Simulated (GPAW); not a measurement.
# Screening of a field by 1T-TiSe2 monolayer, part 2 of 2

Aim: the dipole that a field along the normal induces in 1T-TiSe2 monolayer.

GPAW 26.7.0; GPAW, PAW setups; layer in a repeated cell with vacuum, relaxation of atoms and in-plane cell (the session's first sound run).

So far, upper work function (eV): step 3 (plane waves, PBE) 5.38.

## 6. In a field

Level of this step: GPAW, PAW setups; slab in vacuum (GPAW).

run.py reads:

```python
import json
import numpy as np
from ase import Atoms
from gpaw import GPAW, PW
from gpaw.external import ConstantElectricField

slab = Atoms(
    ['Se', 'Ti', 'Se'],
    positions=[
        [1.76850, 1.02105, 8.00000],
        [0.00000, -0.00000, 9.55168],
        [-0.00000, 2.04209, 11.10336]],
    cell=[[3.53701, -0.0, 0.0], [-1.7685, 3.06314, 0.0], [0.0, 0.0, 19.1034]],
    pbc=[True, True, False])

slab.calc = GPAW(mode=PW(400), xc='PBE', kpts={'size': (9, 9, 1), 'gamma': True},
                 occupations={'name': 'fermi-dirac', 'width': 0.05}, nbands='160%',
                 convergence={'density': 1e-05}, maxiter=200,
                 poissonsolver={'dipolelayer': 'xy'},
                 external=ConstantElectricField(-0.05, [0, 0, 1]),
                 symmetry={'tolerance': 1e-3}, txt='slab.txt')
result = {}
energy = slab.get_potential_energy()
fermi = slab.calc.get_fermi_level()
v = slab.calc.get_electrostatic_potential().mean((0, 1)) - fermi
n = slab.calc.get_pseudo_density().mean((0, 1))
L = slab.cell[2, 2]
z = np.arange(len(v)) * L / len(v)
low, high = slab.positions[:, 2].min(), slab.positions[:, 2].max()
below, above = np.interp([low - 5.8, high + 5.8], z, v)
slopes = [np.interp(x, z, np.gradient(v, z)) for x in (low - 5.8, high + 5.8)]
eps = np.array([[slab.calc.get_eigenvalues(k, s) for k in range(len(slab.calc.get_ibz_k_points()))]
                for s in range(slab.calc.get_number_of_spins())]) - fermi
top, bottom = eps[eps < 0].max(), eps[eps > 0].min()
dipole = slab.get_dipole_moment()[2]
print(f'energy {energy:.4f} eV, Fermi level {fermi:.4f} eV, dipole {dipole:.5f} e A')
print(f'potential 5.8 A off the faces, from the Fermi level: lower {below:.4f} eV, upper {above:.4f} eV')
print(f'slope of the potential there: lower {slopes[0]:.5f}, upper {slopes[1]:.5f} eV/A')
print(f'nearest levels on the mesh: {top:.4f} and {bottom:.4f} eV')
print('magnetic moment', round(slab.get_magnetic_moment(), 3))
result.update(energy=energy, fermi=fermi, dipole=dipole, below=below, above=above, slopes=slopes, edges=[top, bottom],
              z=z.tolist(), v=v.tolist(), n=n.tolist(), positions=slab.positions.tolist(),
              forces=slab.get_forces(apply_constraint=False).tolist(), moments=slab.get_magnetic_moments().tolist())
json.dump(result, open('result.json', 'w'))
```

On the command line:

```
$ OMP_NUM_THREADS=1 OPENBLAS_NUM_THREADS=1 python run.py
```

Log:

```text
energy -16.9357 eV, Fermi level -1.7246 eV, dipole -0.01592 e A
potential 5.8 A off the faces, from the Fermi level: lower 5.2465 eV, upper 5.5124 eV
slope of the potential there: lower -0.00007, upper 0.00007 eV/A
nearest levels on the mesh: -0.1819 and 0.0369 eV
magnetic moment 0.0
```

Run time: 59 s. Hardware: 1 thread of Arm Neoverse V2, shared host; peak memory 0.25 GiB.

The electrostatic potential energy of an electron (without an applied field's), less the Fermi level, planar mean by z:

z (Å), electrostatic potential energy of an electron (without an applied field's), less the Fermi level, planar mean (eV) and a bar from the least value:
```
        0        5.4 ##############################
        1        5.2 ##############################
        2        5.2 ##############################
        3        5.2 ##############################
        4        5.2 ##############################
        5        5.2 ##############################
        6        5.1 #############################
        7        2.9 ###########################
        8      -17.0 
        9       -5.9 ###############
       10       -7.4 #############
       11      -16.2 #
       12        2.3 ##########################
       13        5.4 ##############################
       14        5.5 ##############################
       15        5.5 ##############################
       16        5.5 ##############################
       17        5.5 ##############################
       18        5.5 ##############################
```

## 7. Field on

run.py, as its differences from that of step 6:

```diff
@@ -19,3 +19,3 @@
                  poissonsolver={'dipolelayer': 'xy'},
-                 external=ConstantElectricField(-0.05, [0, 0, 1]),
+                 external=ConstantElectricField(0.05, [0, 0, 1]),
                  symmetry={'tolerance': 1e-3}, txt='slab.txt')
```

Log:

```text
energy -16.9357 eV, Fermi level -1.7246 eV, dipole 0.01592 e A
potential 5.8 A off the faces, from the Fermi level: lower 5.5124 eV, upper 5.2465 eV
slope of the potential there: lower -0.00007, upper 0.00007 eV/A
nearest levels on the mesh: -0.1819 and 0.0369 eV
magnetic moment 0.0
```

Run time: 59 s. Hardware: 1 thread; peak memory 0.25 GiB.

Electrostatic potential energy of an electron (without an applied field's), less the Fermi level, planar mean against z:

```csv
z (Å),"electrostatic potential energy of an electron (without an applied field's), less the Fermi level, planar mean (eV)"
0.0,5.38
0.5,5.51
1.0,5.51
1.5,5.51
2.0,5.51
2.5,5.51
3.0,5.51
3.5,5.51
4.0,5.51
4.5,5.51
5.0,5.51
5.5,5.49
6.0,5.39
6.5,4.99
7.0,3.15
7.5,-4.42
8.0,-16.9
8.5,-6.99
9.0,-5.88
9.5,-13.1
10.0,-7.43
10.5,-5.53
11.0,-16.4
11.5,-7.54
12.0,2.07
12.5,4.54
13.0,5.09
13.5,5.21
14.0,5.24
14.5,5.24
15.0,5.25
15.5,5.25
16.0,5.25
16.5,5.25
17.0,5.25
17.5,5.25
18.0,5.25
18.5,5.25
```

## 8. Field on

run.py, as its differences from that of step 7:

```diff
@@ -19,3 +19,3 @@
                  poissonsolver={'dipolelayer': 'xy'},
-                 external=ConstantElectricField(0.05, [0, 0, 1]),
+                 external=ConstantElectricField(0.1, [0, 0, 1]),
                  symmetry={'tolerance': 1e-3}, txt='slab.txt')
```

Log:

```text
energy -16.9369 eV, Fermi level -1.7249 eV, dipole 0.03184 e A
potential 5.8 A off the faces, from the Fermi level: lower 5.6458 eV, upper 5.1140 eV
slope of the potential there: lower -0.00008, upper 0.00006 eV/A
nearest levels on the mesh: -0.1819 and 0.0369 eV
magnetic moment 0.0
```

Wall time 59 s (1 thread); peak memory 0.25 GiB.

The electrostatic potential energy of an electron (without an applied field's), less the Fermi level, planar mean by z:

| z (Å) | electrostatic potential energy of an electron (without an applied field's), less the Fermi level, planar mean (eV) |
| --- | --- |
| 0.0 | 5.38 |
| 0.5 | 5.65 |
| 1.0 | 5.65 |
| 1.5 | 5.65 |
| 2.0 | 5.65 |
| 2.5 | 5.65 |
| 3.0 | 5.65 |
| 3.5 | 5.65 |
| 4.0 | 5.65 |
| 4.5 | 5.64 |
| 5.0 | 5.64 |
| 5.5 | 5.62 |
| 6.0 | 5.53 |
| 6.5 | 5.11 |
| 7.0 | 3.26 |
| 7.5 | -4.32 |
| 8.0 | -16.8 |
| 8.5 | -6.94 |
| 9.0 | -5.86 |
| 9.5 | -13.1 |
| 10.0 | -7.45 |
| 10.5 | -5.57 |
| 11.0 | -16.4 |
| 11.5 | -7.63 |
| 12.0 | 1.96 |
| 12.5 | 4.42 |
| 13.0 | 4.96 |
| 13.5 | 5.08 |
| 14.0 | 5.11 |
| 14.5 | 5.11 |
| 15.0 | 5.11 |
| 15.5 | 5.11 |
| 16.0 | 5.11 |
| 16.5 | 5.11 |
| 17.0 | 5.11 |
| 17.5 | 5.11 |
| 18.0 | 5.11 |
| 18.5 | 5.11 |

The dipole is now 0.0318 e Å, against -2.8e-4 in the run without a field.

## 9. In a field

run.py, as its differences from that of step 8:

```diff
@@ -19,3 +19,3 @@
                  poissonsolver={'dipolelayer': 'xy'},
-                 external=ConstantElectricField(0.1, [0, 0, 1]),
+                 external=ConstantElectricField(0.2, [0, 0, 1]),
                  symmetry={'tolerance': 1e-3}, txt='slab.txt')
```

Log:

```text
energy -16.9417 eV, Fermi level -1.7261 eV, dipole 0.06369 e A
potential 5.8 A off the faces, from the Fermi level: lower 5.9136 eV, upper 4.8499 eV
slope of the potential there: lower -0.00008, upper 0.00006 eV/A
nearest levels on the mesh: -0.1820 and 0.0369 eV
magnetic moment 0.0
```

It took 62 s on 1 thread; peak memory 0.25 GiB.

The dipole is now 0.0637 e Å, against -2.8e-4 in the run without a field.

## 10. Field on

run.py, as its differences from that of step 9:

```diff
@@ -19,3 +19,3 @@
                  poissonsolver={'dipolelayer': 'xy'},
-                 external=ConstantElectricField(0.2, [0, 0, 1]),
+                 external=ConstantElectricField(0.3, [0, 0, 1]),
                  symmetry={'tolerance': 1e-3}, txt='slab.txt')
```

Log:

```text
energy -16.9496 eV, Fermi level -1.7281 eV, dipole 0.09556 e A
potential 5.8 A off the faces, from the Fermi level: lower 6.1828 eV, upper 4.5868 eV
slope of the potential there: lower -0.00009, upper 0.00006 eV/A
nearest levels on the mesh: -0.1821 and 0.0369 eV
magnetic moment 0.0
```

Elapsed: 62 s, on 1 thread; peak memory 0.26 GiB.

Electrostatic potential energy of an electron (without an applied field's), less the Fermi level, planar mean against z:

| z (Å) | electrostatic potential energy of an electron (without an applied field's), less the Fermi level, planar mean (eV) |
| --- | --- |
| 0.0 | 5.38 |
| 0.5 | 6.18 |
| 1.0 | 6.18 |
| 1.5 | 6.18 |
| 2.0 | 6.18 |
| 2.5 | 6.18 |
| 3.0 | 6.18 |
| 3.5 | 6.18 |
| 4.0 | 6.18 |
| 4.5 | 6.18 |
| 5.0 | 6.17 |
| 5.5 | 6.15 |
| 6.0 | 6.05 |
| 6.5 | 5.62 |
| 7.0 | 3.73 |
| 7.5 | -3.93 |
| 8.0 | -16.5 |
| 8.5 | -6.73 |
| 9.0 | -5.75 |
| 9.5 | -13.0 |
| 10.0 | -7.53 |
| 10.5 | -5.76 |
| 11.0 | -16.7 |
| 11.5 | -8.00 |
| 12.0 | 1.51 |
| 12.5 | 3.92 |
| 13.0 | 4.45 |
| 13.5 | 4.56 |
| 14.0 | 4.58 |
| 14.5 | 4.59 |
| 15.0 | 4.59 |
| 15.5 | 4.59 |
| 16.0 | 4.59 |
| 16.5 | 4.59 |
| 17.0 | 4.59 |
| 17.5 | 4.59 |
| 18.0 | 4.59 |
| 18.5 | 4.59 |

The dipole is now 0.0956 e Å, against -2.8e-4 in the run without a field.

## 11. The series

The members are put on one axis.

This step: induced dipole against applied field (GPAW 26.7.0).

Dipole along the normal against field:

```csv
field (V/Å),dipole along the normal (e·Å)
-0.200,-0.0637
-0.100,-0.0318
-0.050,-0.0159
0.000,-2.8e-4
0.050,0.0159
0.100,0.0318
0.200,0.0637
0.300,0.0956
```

## 12. Outcome

```json
{
 "work function, upper and lower face": "5.383 and 5.376 eV",
 "dipole along the normal": "-2.8e-4 e Å, near the numerical noise",
 "induced dipole per field": "0.318 e Å per V/Å",
 "out-of-plane polarisability per area, α/(ε0 A)": "5.32 Å"
}
```

What this shows: The field induces 0.318 e Å per V/Å, a polarisable thickness α/(ε0 A) of 5.32 Å beside 3.10 Å between the outermost nuclei. A perfect conductor would give the distance between its two image planes; a dielectric of thickness t gives t(1 - 1/ε). The induced dipole is linear in the field over this range. The small printed dipole stands for a step of 4.6 meV from the lower to the upper face, and the probes find 7.1 meV; values this small are near the numerical noise of both. The runs had no spin polarisation, so a magnetic state, which thin layers of d-metal atoms can have, wasn't tested. The layer's cell and atoms come from the relaxation; spin-orbit coupling and temperature are left out.

[Logs are printed without paths, hosts, clocks, repeated set-up lines and the standing remarks that a program may print on its own settings, such as how far it seeks lower states.]

[Hosts, paths, dates, database ids (printed as entryN), source tags and the programs' standing remarks are cut or masked in the printed files.]
